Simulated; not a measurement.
## Surface bands of Ge(111)-(1x1)-Au, H3 site, H below

Which states of Ge(111)-(1x1)-Au, H3 site, H below live at the surface?

Program: an electronic-structure code. Level of theory: plane-wave DFT, PBE, built-in PAW, in the first sound run; inputs show where later runs differ. Results are calculated unless marked as measured.

## (1) Set-up

The cell holds 12 atoms: 1 H, 10 Ge and 1 Au. Cell: a = 4.002 Å, b = 4.002 Å, c = 34.888 Å, α = 90.0°, β = 90.0°, γ = 120.0°. Vacuum lies along c.

Structure file:

```cif
data_structure
_symmetry_space_group_name_H-M 'P 1'
_symmetry_Int_Tables_number 1
_cell_length_a 4.0022
_cell_length_b 4.0022
_cell_length_c 34.8882
_cell_angle_alpha 90.000
_cell_angle_beta 90.000
_cell_angle_gamma 120.000
_cell_volume 483.96
loop_
_atom_site_label
_atom_site_type_symbol
_atom_site_fract_x
_atom_site_fract_y
_atom_site_fract_z
_atom_site_occupancy
H1 H 0.00000 0.00000 0.25797 1
Ge2 Ge 0.00000 0.00000 0.30096 1
Ge3 Ge 0.66667 0.33333 0.32438 1
Ge4 Ge 0.66667 0.33333 0.39463 1
Ge5 Ge 0.33333 0.66667 0.41804 1
Ge6 Ge 0.33333 0.66667 0.48829 1
Ge7 Ge 0.00000 0.00000 0.51171 1
Ge8 Ge 0.00000 0.00000 0.58196 1
Ge9 Ge 0.66667 0.33333 0.60537 1
Ge10 Ge 0.66667 0.33333 0.67562 1
Ge11 Ge 0.33333 0.66667 0.69904 1
Au12 Au 0.00000 0.00000 0.74203 1
```

## (2) Relaxing the slab

The structure is relaxed first, because levels and dipoles at a surface follow the positions of the outer atoms.

Contents of input.yaml:

```yaml
crystal:
  lattice:
    - [4.00222438, 0.0, 0.0]
    - [-2.00111219, 3.46602799, 0.0]
    - [0.0, 0.0, 34.8881607254]
  atoms:
    - { symbol: H, position: [0.0, 0.0, 0.2579671675] }
    - { symbol: Ge, position: [0.0, 0.0, 0.3009616954] }
    - { symbol: Ge, position: [0.66666667, 0.33333333, 0.3243779665] }
    - { symbol: Ge, position: [0.66666667, 0.33333333, 0.3946267799] }
    - { symbol: Ge, position: [0.33333333, 0.66666667, 0.418043051] }
    - { symbol: Ge, position: [0.33333333, 0.66666667, 0.4882918644] }
    - { symbol: Ge, position: [0.0, 0.0, 0.5117081356] }
    - { symbol: Ge, position: [0.0, 0.0, 0.581956949] }
    - { symbol: Ge, position: [0.66666667, 0.33333333, 0.6053732201] }
    - { symbol: Ge, position: [0.66666667, 0.33333333, 0.6756220335] }
    - { symbol: Ge, position: [0.33333333, 0.66666667, 0.6990383046] }
    - { symbol: Au, position: [0.0, 0.0, 0.7420328325] }
kpoints:
  mp_grid: { grid: [12, 12, 1] }
hamiltonian:
  xc: pbe
scf:
  occupations: { method: fermi_dirac, width: 0.1 }
  convergence: { dr2_threshold: 1.0e-08 }
efield:
  axis: 3
  dipole_correction: true
  ramp_position: 0.97
  ramp_width: 0.06
relax:
  f_tol: 0.01
  max_steps: 60
  constraints: [{ sites: [1, 2, 3, 4] }]
output:
  write_potential: true
  write_density: true
  volumetric_format: npy
```

Launch:

```
> dft run input.yaml --threads 8 --pin off --max-ram 12288MiB --backend cpu --events-out ev --progress --plain --runs-dir out
```

Numbers of over 12 decimals in the logs are rounded to 6 here.

The log of the run:

```text
Engine: dft, aarch64-unknown-linux-gnu
Pseudopotentials: kind: paw
Pseudopotential: H, paw, valence charge 1, recommended cutoff 420 eV (normal), H.paw
Pseudopotential: Ge, paw, valence charge 14, recommended cutoff 420 eV (normal), Ge.paw
Pseudopotential: Au, paw, valence charge 19, recommended cutoff 420 eV (normal), Au.paw
Functional definition: PBE
  parameter kappa = 0.804
  parameter beta = 0.066725
  exchange = pbe_x(kappa = kappa, mu = beta*pi^2/3)
  correlation = pbe_c(beta = beta)
Crystal: 12 atoms, lattice volume = 483.962 Å³
Basis set: ecut = 420 eV, 9513 PW (Γ), exchange–correlation on 54×54×480 points (8 copies of the dense FFT grid, shifted against one another)
Bands: 96, of which v1, the nominal top of the filled ones, is band 80 counted from 1 (79 counted from 0)
Symmetry: 6 space group operations
Space group: P3m1 (ITA 156), of the structure as read, at distance tolerance 7.9e-5 Å
k-points: 19 of 144 (time reversal used)
Non-local potential: H, projectors of the file, l = 0: 2, l = 1: 1
Non-local potential: Ge, projectors of the file, l = 0: 2, l = 1: 2, l = 2: 3, l = 3: 1
Non-local potential: Au, projectors of the file, l = 0: 3, l = 1: 2, l = 2: 2, l = 3: 1
PAW form: soft (Blöchl's): semilocal exchange-correlation on the pseudo side does not see the compensation charge
PAW one-centre angular grid: H, 110 points (default); XC on 64 Gauss nodes
PAW one-centre angular grid: Ge, 590 points (default); XC on 64 Gauss nodes
PAW one-centre angular grid: Au, 590 points (default); XC on 64 Gauss nodes
Initial density: superposition of atomic densities (neutral atoms: chi_scale 0, normalization atom), corrected by the library's trained network
Initial wavefunctions: pseudopotential atomic-orbital guess
Functional: x = pbe(κ = 0.804, μ = 0.219515), c = pbe(β = 0.066725)
SCF iter   1: F=—  HF=-56113.241009 eV  |F-HF|=—  |Δ(HF+E_count)|=         —  Δρ=1.89e-3  dr2=2.53e-1  ethr=1.77e-3  p=-0.073 e·Å  D=-2.73e-2 V/Å  ΔV_dip=0.95 eV  dr2_dipole=1.62e-1  V_vac-E_F(+/−)=5.04/4.08 eV  ⟨swp⟩=6.9  Hψ=6749  notcnv=0  defer=13
efield: sawtooth ramp at fractional position 0.9700 (set: `efield.ramp_position`, or a place that a band, a saddle search or an elastic batch's reference lends), width 0.0600; the density the first Hamiltonian is built on has a dipole p = -0.073 e·Å; the dipole correction subtracts the counter field D = -2.73e-2 V/Å, which shifts the + side's vacuum level by +0.95 eV against the − side's; the planar-averaged density in the ramp window peaks in size at 2.4e-5 e/Å³
preconditioner: auto → LDOS  [metal: Δε(μ)=0.081 eV  Ē_g=21.198 eV  σ=0.100 eV  W_gap=0.20  n_scr=114 (ndim 8)  ℏωp=20.8 eV  f_vac=0.470  D(μ)=1.01/eV (n_scr^D=6)  β→1.0]
SCF iter   2: F=—  HF=-56113.270065 eV  |F-HF|=—  |Δ(HF+E_count)|=   2.91e-2  Δρ=2.06e-3  dr2=5.95e-1  ethr=1.58e-4  p=0.007 e·Å  D=2.48e-3 V/Å  ΔV_dip=-0.09 eV  dr2_dipole=4.88e-1  V_vac-E_F(+/−)=4.88/4.96 eV  ⟨swp⟩=2.5  Hψ=2749  notcnv=0  defer=59
SCF iter   3: F=—  HF=-56113.230482 eV  |F-HF|=—  |Δ(HF+E_count)|=   3.96e-2  Δρ=8.62e-4  dr2=4.87e-2  ethr=1.58e-4  p=-0.080 e·Å  D=-2.99e-2 V/Å  ΔV_dip=1.04 eV  dr2_dipole=7.35e-3  V_vac-E_F(+/−)=5.03/3.98 eV  ⟨swp⟩=3.2  Hψ=3375  notcnv=0  defer=68
SCF iter   4: F=—  HF=-56113.224706 eV  |F-HF|=—  |Δ(HF+E_count)|=   5.78e-3  Δρ=2.96e-4  dr2=8.11e-3  ethr=3.04e-5  p=-0.057 e·Å  D=-2.14e-2 V/Å  ΔV_dip=0.75 eV  dr2_dipole=2.34e-3  V_vac-E_F(+/−)=5.03/4.28 eV  ⟨swp⟩=1.9  Hψ=2258  notcnv=0  defer=62
SCF iter   5: F=—  HF=-56113.223968 eV  |F-HF|=—  |Δ(HF+E_count)|=   7.38e-4  Δρ=1.15e-4  dr2=8.00e-4  ethr=5.07e-6  p=-0.059 e·Å  D=-2.22e-2 V/Å  ΔV_dip=0.77 eV  dr2_dipole=5.75e-4  V_vac-E_F(+/−)=5.02/4.25 eV  ⟨swp⟩=2.0  Hψ=2059  notcnv=0  defer=62
SCF iter   6: F=—  HF=-56113.223914 eV  |F-HF|=—  |Δ(HF+E_count)|=   5.40e-5  Δρ=4.88e-5  dr2=8.87e-5  ethr=5.00e-7  p=-0.058 e·Å  D=-2.17e-2 V/Å  ΔV_dip=0.76 eV  dr2_dipole=2.72e-5  V_vac-E_F(+/−)=5.02/4.26 eV  ⟨swp⟩=2.0  Hψ=2138  notcnv=0  defer=62
SCF iter   7: F=—  HF=-56113.223604 eV  |F-HF|=—  |Δ(HF+E_count)|=   3.10e-4  Δρ=1.86e-5  dr2=7.90e-6  ethr=5.54e-8  p=-0.058 e·Å  D=-2.16e-2 V/Å  ΔV_dip=0.75 eV  dr2_dipole=3.67e-6  V_vac-E_F(+/−)=5.02/4.27 eV  ⟨swp⟩=2.1  Hψ=2191  notcnv=0  defer=62
SCF iter   8: F=—  HF=-56113.223682 eV  |F-HF|=—  |Δ(HF+E_count)|=   7.81e-5  Δρ=6.72e-6  dr2=1.88e-6  ethr=4.94e-9  p=-0.058 e·Å  D=-2.16e-2 V/Å  ΔV_dip=0.75 eV  dr2_dipole=1.23e-6  V_vac-E_F(+/−)=5.02/4.27 eV  ⟨swp⟩=2.0  Hψ=2244  notcnv=0  defer=66
SCF iter   9: F=—  HF=-56113.223682 eV  |F-HF|=—  |Δ(HF+E_count)|=   2.13e-9  Δρ=2.03e-6  dr2=6.98e-8  ethr=1.18e-9  p=-0.058 e·Å  D=-2.16e-2 V/Å  ΔV_dip=0.75 eV  dr2_dipole=3.22e-8  V_vac-E_F(+/−)=5.02/4.27 eV  ⟨swp⟩=1.6  Hψ=1855  notcnv=0  defer=66
SCF iter  10: F=-56113.223682 eV  HF=-56113.223682 eV  |F-HF|=5.31e-10  |Δ(HF+E_count)|=   1.89e-8  Δρ=6.76e-7  dr2=5.74e-9  ethr=6.25e-12  p=-0.058 e·Å  D=-2.16e-2 V/Å  ΔV_dip=0.75 eV  dr2_dipole=2.93e-9  V_vac-E_F(+/−)=5.02/4.27 eV  ⟨swp⟩=7.0  Hψ=12281  notcnv=0
SCF 1 converged in 10 iterations: F = -56113.223682 eV  dr2 = 5.74e-9
  greatest PAW one-centre occupation: 1.000 electrons in one spin orbital (limit 2), on the Au atom at site 11 (counted from 0), in its partial waves of l = 0
relax step   1: F+E_penalty+E_count = -56113.22368221 eV  Δ(F+E_penalty+E_count) = +0.000e0 eV  max|allowed force component| = 1.033e0 eV/Å  Δτ_max = 0.0000 Å  (10 SCF iters, accepted)
Initial density: handed on by an earlier stage of this run
Initial wavefunctions: those handed on with the density
iter 1 solved again at ethr=3.43e-5 eV; its pass at ethr=3.10e-3 eV (dr2=5.48e-2 eV) is discarded
SCF iter   1: F=—  HF=-56113.402038 eV  |F-HF|=—  |Δ(HF+E_count)|=         —  Δρ=4.15e-3  dr2=6.02e-2  ethr=3.43e-5  p=-0.058 e·Å  D=-2.16e-2 V/Å  ΔV_dip=0.75 eV  dr2_dipole=8.20e-4  V_vac-E_F(+/−)=5.01/4.26 eV  ⟨swp⟩=2.0  Hψ=6243  notcnv=0  defer=54
efield: sawtooth ramp at fractional position 0.9700 (set: `efield.ramp_position`, or a place that a band, a saddle search or an elastic batch's reference lends), width 0.0600; the density the first Hamiltonian is built on has a dipole p = -0.058 e·Å; the dipole correction subtracts the counter field D = -2.16e-2 V/Å, which shifts the + side's vacuum level by +0.75 eV against the − side's; the planar-averaged density in the ramp window peaks in size at 2.3e-5 e/Å³
preconditioner: auto → LDOS  [metal: Δε(μ)=0.098 eV  Ē_g=21.186 eV  σ=0.100 eV  W_gap=0.24  n_scr=114 (ndim 8)  ℏωp=20.8 eV  f_vac=0.465  D(μ)=1.40/eV (n_scr^D=8)  β→1.0]
[...]
relax step   4: F+E_penalty+E_count = -56113.50226246 eV  Δ(F+E_penalty+E_count) = -3.358e-2 eV  max|allowed force component| = 1.121e-1 eV/Å  Δτ_max = 0.2000 Å  (10 SCF iters, accepted)
[...]
relax step   5: F+E_penalty+E_count = -56113.50780798 eV  Δ(F+E_penalty+E_count) = -5.546e-3 eV  max|allowed force component| = 2.008e-2 eV/Å  Δτ_max = 0.0898 Å  (9 SCF iters, accepted)
SCF iter   1: F=—  HF=-56113.508290 eV  |F-HF|=—  |Δ(HF+E_count)|=         —  Δρ=3.29e-4  dr2=4.54e-4  ethr=2.13e-6  p=-0.036 e·Å  D=-1.34e-2 V/Å  ΔV_dip=0.47 eV  dr2_dipole=5.82e-5  V_vac-E_F(+/−)=4.80/4.34 eV  ⟨swp⟩=2.6  Hψ=2976  notcnv=0  defer=74
efield: sawtooth ramp at fractional position 0.9700 (set: `efield.ramp_position`, or a place that a band, a saddle search or an elastic batch's reference lends), width 0.0600; the density the first Hamiltonian is built on has a dipole p = -0.036 e·Å; the dipole correction subtracts the counter field D = -1.34e-2 V/Å, which shifts the + side's vacuum level by +0.47 eV against the − side's; the planar-averaged density in the ramp window peaks in size at 1.3e-5 e/Å³
preconditioner: auto → LDOS  [metal: Δε(μ)=0.081 eV  Ē_g=21.099 eV  σ=0.100 eV  W_gap=0.19  n_scr=114 (ndim 8)  ℏωp=20.8 eV  f_vac=0.456  D(μ)=1.68/eV (n_scr^D=8)  β→1.0]
SCF iter   2: F=—  HF=-56113.508309 eV  |F-HF|=—  |Δ(HF+E_count)|=   1.92e-5  Δρ=1.58e-4  dr2=3.64e-4  ethr=2.84e-7  p=-0.035 e·Å  D=-1.32e-2 V/Å  ΔV_dip=0.46 eV  dr2_dipole=8.14e-9  V_vac-E_F(+/−)=4.79/4.33 eV  ⟨swp⟩=2.1  Hψ=3614  notcnv=0  defer=74
SCF iter   3: F=—  HF=-56113.508258 eV  |F-HF|=—  |Δ(HF+E_count)|=   5.12e-5  Δρ=5.67e-5  dr2=3.49e-5  ethr=2.27e-7  p=-0.036 e·Å  D=-1.36e-2 V/Å  ΔV_dip=0.47 eV  dr2_dipole=1.23e-6  V_vac-E_F(+/−)=4.81/4.33 eV  ⟨swp⟩=2.0  Hψ=3257  notcnv=0  defer=74
SCF iter   4: F=—  HF=-56113.507866 eV  |F-HF|=—  |Δ(HF+E_count)|=   3.92e-4  Δρ=9.93e-6  dr2=3.41e-6  ethr=2.18e-8  p=-0.036 e·Å  D=-1.34e-2 V/Å  ΔV_dip=0.47 eV  dr2_dipole=9.92e-7  V_vac-E_F(+/−)=4.80/4.34 eV  ⟨swp⟩=2.0  Hψ=3256  notcnv=0  defer=74
SCF iter   5: F=—  HF=-56113.507952 eV  |F-HF|=—  |Δ(HF+E_count)|=   8.54e-5  Δρ=3.56e-6  dr2=3.49e-7  ethr=2.13e-9  p=-0.036 e·Å  D=-1.35e-2 V/Å  ΔV_dip=0.47 eV  dr2_dipole=2.87e-9  V_vac-E_F(+/−)=4.80/4.33 eV  ⟨swp⟩=2.0  Hψ=2062  notcnv=0  defer=74
SCF iter   6: F=—  HF=-56113.507952 eV  |F-HF|=—  |Δ(HF+E_count)|=   2.36e-8  Δρ=1.76e-6  dr2=1.69e-8  ethr=2.18e-10  p=-0.036 e·Å  D=-1.34e-2 V/Å  ΔV_dip=0.47 eV  dr2_dipole=4.45e-10  V_vac-E_F(+/−)=4.80/4.33 eV  ⟨swp⟩=2.0  Hψ=2154  notcnv=0  defer=74
SCF iter   7: F=—  HF=-56113.507952 eV  |F-HF|=—  |Δ(HF+E_count)|=   5.93e-8  Δρ=8.12e-7  dr2=1.01e-8  ethr=6.25e-12  p=-0.036 e·Å  D=-1.34e-2 V/Å  ΔV_dip=0.47 eV  dr2_dipole=6.17e-12  V_vac-E_F(+/−)=4.80/4.33 eV  ⟨swp⟩=8.6  Hψ=10719  notcnv=0
SCF iter   8: F=-56113.507952 eV  HF=-56113.507952 eV  |F-HF|=2.09e-9  |Δ(HF+E_count)|=   1.22e-8  Δρ=2.73e-7  dr2=2.97e-10  ethr=6.25e-12  p=-0.036 e·Å  D=-1.34e-2 V/Å  ΔV_dip=0.47 eV  dr2_dipole=1.66e-11  V_vac-E_F(+/−)=4.80/4.33 eV  ⟨swp⟩=8.0  Hψ=9666  notcnv=0
SCF 6 converged in 8 iterations: F = -56113.507952 eV  dr2 = 2.97e-10
relax step   6: F+E_penalty+E_count = -56113.50795168 eV  Δ(F+E_penalty+E_count) = -1.437e-4 eV  max|allowed force component| = 1.789e-3 eV/Å  Δτ_max = 0.0104 Å  (8 SCF iters, accepted)
NSCF: frozen V_eff on 19 k-points
the band table was solved once a step of the walk had ended and its energy, with any forces and stress, was formed, with the checks that follow a solve (8424 applications of the Hamiltonian). They found nothing against the state; the energy, forces and stress were not computed again (output.eigenvalues in the input reference)
WARN: The output density's exchange-correlation potential varies sharply where the density is thin. Do not read a vacuum level from v_tot or v_xc, or from such a field of the output density. On a cell that repeats whose density bears no net charge and no dipole along the vacuum's axis use v_es (v_loc + v_h of the components); under efield.dipole_correction with no amplitude use v_es + v_field, which holds any externa [...]
SCF converged after 8 iterations
Free energy (F): -56113.507952 eV
Harris-Foulkes:  -56113.507952 eV  (|F-HF|=2.09e-9)
Internal energy: -56113.451201 eV  (E = F + TS)
E sigma→0 (E₀):  -56113.479576 eV
Entropy (-TS):   -0.056751 eV (-4.729 meV/atom)
Fermi energy:    2.413572 eV
Dipole field:    D = -0.013436 V/Å  (p = -0.035935 e·Å, saw-weighted, corrected)
Work function:   Φ+ = 4.8022 eV   Φ− = 4.3335 eV
Levels:          The Fermi level and band energies are counted from a zero that moves with the ramp; work functions are not
--- Per-component energies (eV) ---
  E_band       = -2867.005289
  E_kinetic    = 1729.204032
  E_local      = -239293.554527  (includes V_loc(G=0)·N_el)
  E_nonlocal   = 4257.529300
  E_hartree    = 117426.687476
  E_xc         = -989.798862
  E_vxc        = -928.694865  (∫ρ·V_xc dr)
  E_paw        = -29903.443403  (= ΣΔE_a)
  E_vpaw       = -3487.278137  (= ΣTr[D̂ρ^β])
  E_aug_tail   = 0.003346  (compensation charges beyond the density's cutoff)
  E_efield     = 0.000241  (sawtooth field / dipole correction)
  E_vefield    = 2.411704  (∫n·V_field dr)
  E_ewald      = 90659.921195
  E_smearing   = -0.056751  (= −TS)
  E_closure    = -0.000000  (closes the sum)
  Σ components = -56113.507952   (vs F -56113.507952, Δ=0.00e0)
--- Forces (eV/Å), atoms counted from 1 ---
  atom   1  H      0.00000000    -0.00000000    -0.00007060
  atom   2  Ge     0.00000000     0.00000000    -0.02009690
  atom   3  Ge     0.00000000    -0.00000000    -0.19070535
  atom   4  Ge     0.00000000     0.00000000    -0.08528742
  atom   5  Ge     0.00000000    -0.00000000     0.29331787
  atom   6  Ge     0.00000000     0.00000000     0.00125870
  atom   7  Ge     0.00000000    -0.00000000     0.00030581
  atom   8  Ge     0.00000000     0.00000000     0.00013770
  atom   9  Ge     0.00000000    -0.00000000    -0.00035257
  atom  10  Ge     0.00000000     0.00000000    -0.00157376
  atom  11  Ge     0.00000000     0.00000000     0.00127361
  atom  12  Au    -0.00000000     0.00000000     0.00178907
  max |Σ_I F_I| component: 3.84e-6 eV/Å
--- Band table (eV; the first three rows and the last of 19) ---
  k-point 0: bands = [... 76 lower, 2.4237, 2.4237, 2.5968, 2.9105, 3.1851, 3.1851, 3.2444, 3.4517, ... 12 higher]
  k-point 1: bands = [... 76 lower, 1.9171, 2.2511, 2.2928, 3.0421, 3.4464, 3.6483, 3.9704, 4.0441, ... 12 higher]
  k-point 2: bands = [... 76 lower, 1.5688, 1.7658, 1.9660, 2.7079, 3.4943, 4.1823, 4.2872, 4.4200, ... 12 higher]
  k-point 18: bands = [... 76 lower, -0.0310, 0.0386, 0.4879, 1.9011, 2.4178, 3.6289, 4.4029, 4.5460, ... 12 higher]
--- Relaxed structure (6 steps of the walk, 6 accepted, 0 SCFs on fresh bases) ---
  F+E_penalty+E_count = -56113.50795168 eV   max|allowed force component| = 1.789e-3 eV/Å
  atoms:
    - { symbol: H, position: [-3.091895661830185e-17, 8.640578480589195e-18, 0.256326] }
    - { symbol: Ge, position: [-2.955454843283061e-17, 9.251858555775899e-18, 0.3009616954] }
    - { symbol: Ge, position: [0.666667, 0.333333, 0.3243779665] }
    - { symbol: Ge, position: [0.666667, 0.333333, 0.3946267799] }
    - { symbol: Ge, position: [0.333333, 0.666667, 0.418043051] }
    - { symbol: Ge, position: [0.333333, 0.666667, 0.489390] }
    - { symbol: Ge, position: [-2.7481519526906765e-17, 1.0180613805833031e-17, 0.514201] }
    - { symbol: Ge, position: [-2.6542726707837895e-17, 1.0601210333423457e-17, 0.585579] }
    - { symbol: Ge, position: [0.666667, 0.333333, 0.610843] }
    - { symbol: Ge, position: [0.666667, 0.333333, 0.682986] }
    - { symbol: Ge, position: [0.333333, 0.666667, 0.718248] }
    - { symbol: Au, position: [-1.9081616270380926e-17, 1.3943925656997795e-17, 0.754629] }
```

Wall time 69 s (8 threads of Arm Neoverse V2, shared host); peak memory 2.3 GiB.

Step by step:

```tsv
step	energy less that of the first step (eV)	largest force component (eV/Å)
1	0.0000	1.0328
2	-0.1677	0.6380
3	-0.2450	0.1657
4	-0.2786	0.1121
5	-0.2841	0.0201
6	-0.2843	0.0018
```

The run keeps the 6 symmetry operations that it works with, so distortions that break them were not tested.

The atoms that moved most (Å):

```tsv
atom	dx	dy	dz	length
Ge11	0.000	0.000	0.670	0.670
Au12	0.000	0.000	0.439	0.439
Ge10	0.000	0.000	0.257	0.257
Ge9	0.000	0.000	0.191	0.191
Ge8	0.000	0.000	0.126	0.126
Ge7	0.000	0.000	0.087	0.087
H1	0.000	0.000	-0.057	0.057
Ge6	0.000	0.000	0.038	0.038
```

Numbers from this step:

* energy at zero smearing: -56113.4796 eV
* work function, upper face: 4.802 eV
* work function, lower face: 4.333 eV
* dipole along the normal: -0.03593 e·Å
* step between the vacuum levels: 0.4687 eV

The relaxation took 6 steps and lowered the energy by 0.28 eV; the largest force on the free atoms ends at 0.0018 eV/Å.

The work function of the upper face is 4.80 eV.

(Part 1 of 3 ends here.)

[Logs are printed without paths, hosts, clocks, repeated set-up lines and the standing remarks that a program may print on its own settings, such as how far it seeks lower states.]

[Hosts, paths, dates, database ids (printed as entryN), source tags and the programs' standing remarks are cut or masked in the printed files.]

[Maps of the electrostatic potential energy from the program leave out the sawtooth potential of an applied field or a dipole correction, so their vacuum need not be flat; planar profiles and work functions include it.]
